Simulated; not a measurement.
**Random rock-salt alloy of TiC and TiN: a scan of the volume by script**

The script changes the volume step by step and solves each geometry.

Method: Kohn-Sham DFT, LDA, PAW set soft_1, plane waves.

## (1) The structure

The cell holds 64 atoms: 32 Ti, 16 N and 16 C. Its edges and angles: a = 8.570 Å, b = 8.570 Å, c = 8.570 Å, α = 90.0°, β = 90.0°, γ = 90.0°. Rock-salt TiC, 2 x 2 x 2 conventional cells, 16 of 32 C sites given to N at random (x = 0.500), lattice by Vegard's rule (a = 4.285 A); displaced by a Gaussian of 0.02 A.

## (2) The script

ASE makes the structure inside the script; the seeds are typed, so the same atoms come back each time. The 2×2×2 mesh is chosen so that along the periodic directions points times cell width come to 17.1 Å or more. A smearing of 0.025 eV is typed, narrow for a metal. The PAW files are read from a folder beside the script (unnamed code's set soft_1), and the density starts from superposed atoms. These files were made with PBE and serve the other functionals as an approximation. The atoms are relaxed first, so that the scan starts at or near a minimum at this cell. No cutoff is typed, so the potentials' recommended one is used (420 eV). The cell is scaled with the atoms at fixed fractional positions, and a Birch–Murnaghan curve is fitted.

File curve.py:

```python
import time
import warnings
import numpy as np
from ase.build import bulk
from ase.eos import EquationOfState
from ase.units import GPa
import dft as az

warnings.simplefilter("ignore", az.DeckWarning)
u = bulk('TiC', 'rocksalt', a=4.285, cubic=True)
atoms = u.repeat([2, 2, 2])
rng = np.random.default_rng(134)
sites = rng.permutation([a.index for a in atoms if a.symbol == 'C'])
new = ['N'] * 16
for k, e in zip(sites, new): atoms[k].symbol = e
atoms.rattle(0.02, seed=134)
atoms.wrap()
print("formula", atoms.get_chemical_formula(mode="reduce") if len(atoms) < 20 else atoms.get_chemical_formula())
print("cell (A, deg)", np.round(atoms.cell.cellpar(), 3))

def setup(atoms):
    return (
        az.Crystal.from_ase(atoms)
        .calculation()
        .functional("lda")
        .pseudopotentials("paw", paw={"folder": "./paw"}, xc_functional="pbe")
        .kpoints(2, 2, 2)
        .occupations("gaussian", width=0.025)
    )

def gap_of(report):
    e = np.concatenate(report["eigenvalues_ev"]); f = np.concatenate(report["occupations"])
    f = f / f.max()  # a half-filled level counts on both sides, so the gap is then zero
    return e[f > 0.3].max(), e[f < 0.7].min()

def relaxed(atoms):
    steps = []
    calc = setup(atoms).relax(force_tolerance=0.03, max_steps=70).forces()
    keep = lambda event: steps.append(event["data"]) if event["event"] == "relax_step" and event["data"].get("accepted", True) else None
    try:
        az.Session.from_yaml(calc.to_yaml()).plan(threads=4).execute(on_event=keep)
    except az.NonConvergedError as error:
        print("relaxation stopped at the step limit:", str(error).split(". ")[0])
    final = atoms.copy()
    final.set_cell(steps[-1].get("cell_ang", atoms.cell))
    final.positions = steps[-1]["positions_ang"]
    print(f"{len(steps)} steps, energy change {steps[-1]['lagrangian_ev'] - steps[0]['lagrangian_ev']:+.3f} eV, largest force component {steps[-1]['allowed_force_max_ev_ang']:.3f} eV/A", flush=True)
    return final

start = time.time()
start_cell = relaxed(atoms)
start_cell.set_constraint()
print(f"relaxed first, in {time.time() - start:.0f} s")

rows = []
for x in [0.91, 0.94, 0.97, 1, 1.03, 1.06, 1.09]:
    a = start_cell.copy()
    a.set_cell(a.cell[:] * x ** (1 / 3), scale_atoms=True)
    try:
        r = setup(a).forces().stress().band_table().run(threads=4).report
    except az.DftError as error:
        print(x, 'failed:', str(error)[:110])
        continue
    print(x, f"F = {r['free_energy_ev']:.4f} eV after {r['n_iterations']} iterations", flush=True)
    homo, lumo = gap_of(r)
    rows.append((x, r['free_energy_ev'], np.sqrt(np.mean(np.square(r['forces_ev_ang']))), max(lumo - homo, 0), np.trace(r['stress_gpa']) / 3))
low = min(e for _, e, *_ in rows)
print("      V/V0  E - Emin (meV/atom)  rms force (eV/A)  gap (eV)  P (GPa)")
for x, e, f, gap, p in rows:
    print(f"{x:10.3f} {1000 * (e - low) / len(atoms):20.2f} {f:17.3f} {gap:9.3f} {p:8.2f}")
eos = EquationOfState([x * atoms.get_volume() for x, *_ in rows], [e for _, e, *_ in rows], "birchmurnaghan")
v0, e0, b0 = eos.fit()
print(f"fit with the ions carried along unrelaxed: V0 = {v0 / len(atoms):.3f} A^3/atom ({v0 / atoms.get_volume():.3f} of the start), B0 = {b0 / GPa:.1f} GPa")
```

Command:

```sh
python curve.py
```

Log:

```text
formula C16N16Ti32
cell (A, deg) [ 8.57  8.57  8.57 90.   90.   90.  ]
9 steps, energy change -0.780 eV, largest force component 0.025 eV/A
relaxed first, in 369 s
0.91 F = -88373.2429 eV after 12 iterations
0.94 F = -88374.4185 eV after 12 iterations
0.97 F = -88374.3943 eV after 12 iterations
1 F = -88373.3439 eV after 12 iterations
1.03 F = -88371.4176 eV after 12 iterations
1.06 F = -88368.7496 eV after 12 iterations
1.09 F = -88365.4508 eV after 12 iterations
      V/V0  E - Emin (meV/atom)  rms force (eV/A)  gap (eV)  P (GPa)
     0.910                18.37             0.075     0.026    15.68
     0.940                 0.00             0.048     0.030     4.62
     0.970                 0.38             0.024     0.032    -4.80
     1.000                16.79             0.008     0.033   -12.83
     1.030                46.89             0.022     0.033   -19.66
     1.060                88.58             0.040     0.033   -25.46
     1.090               140.12             0.057     0.033   -30.38
fit with the ions carried along unrelaxed: V0 = 9.383 A^3/atom (0.954 of the start), B0 = 300.6 GPa
```

Wall time 14 min (4 threads of Arm Neoverse V1, shared host); peak memory 5 GiB.

## (3) Results

```json
{
  "lowest point of the scan": "0.94 times the starting volume",
  "energy range": "140 meV/atom",
  "fitted volume": "9.383 Å³/atom",
  "fitted bulk modulus, ions unrelaxed": "300.6 GPa"
}
```

**Reading.** The lowest of the points computed is at 0.94 times the starting volume; the scan spans 140 meV/atom. With the ions carried along unrelaxed the modulus tends to lie above the relaxed one. Bands overlap or touch in every run, so the cell is a metal at this level and any non-zero gap printed is a spacing between sampled levels. A metal needs a dense mesh, and this one wasn't tested.

[Logs are printed without paths, hosts, clocks, repeated set-up lines and the standing remarks that a program may print on its own settings, such as how far it seeks lower states.]

[Hosts, paths, dates, database ids (printed as entryN), source tags and the programs' standing remarks are cut or masked in the printed files.]

[Scripts of this kind were picked in part by their result: those with far moves, changed bonds, near-zero gaps or large misses at database cells are mostly left out.]
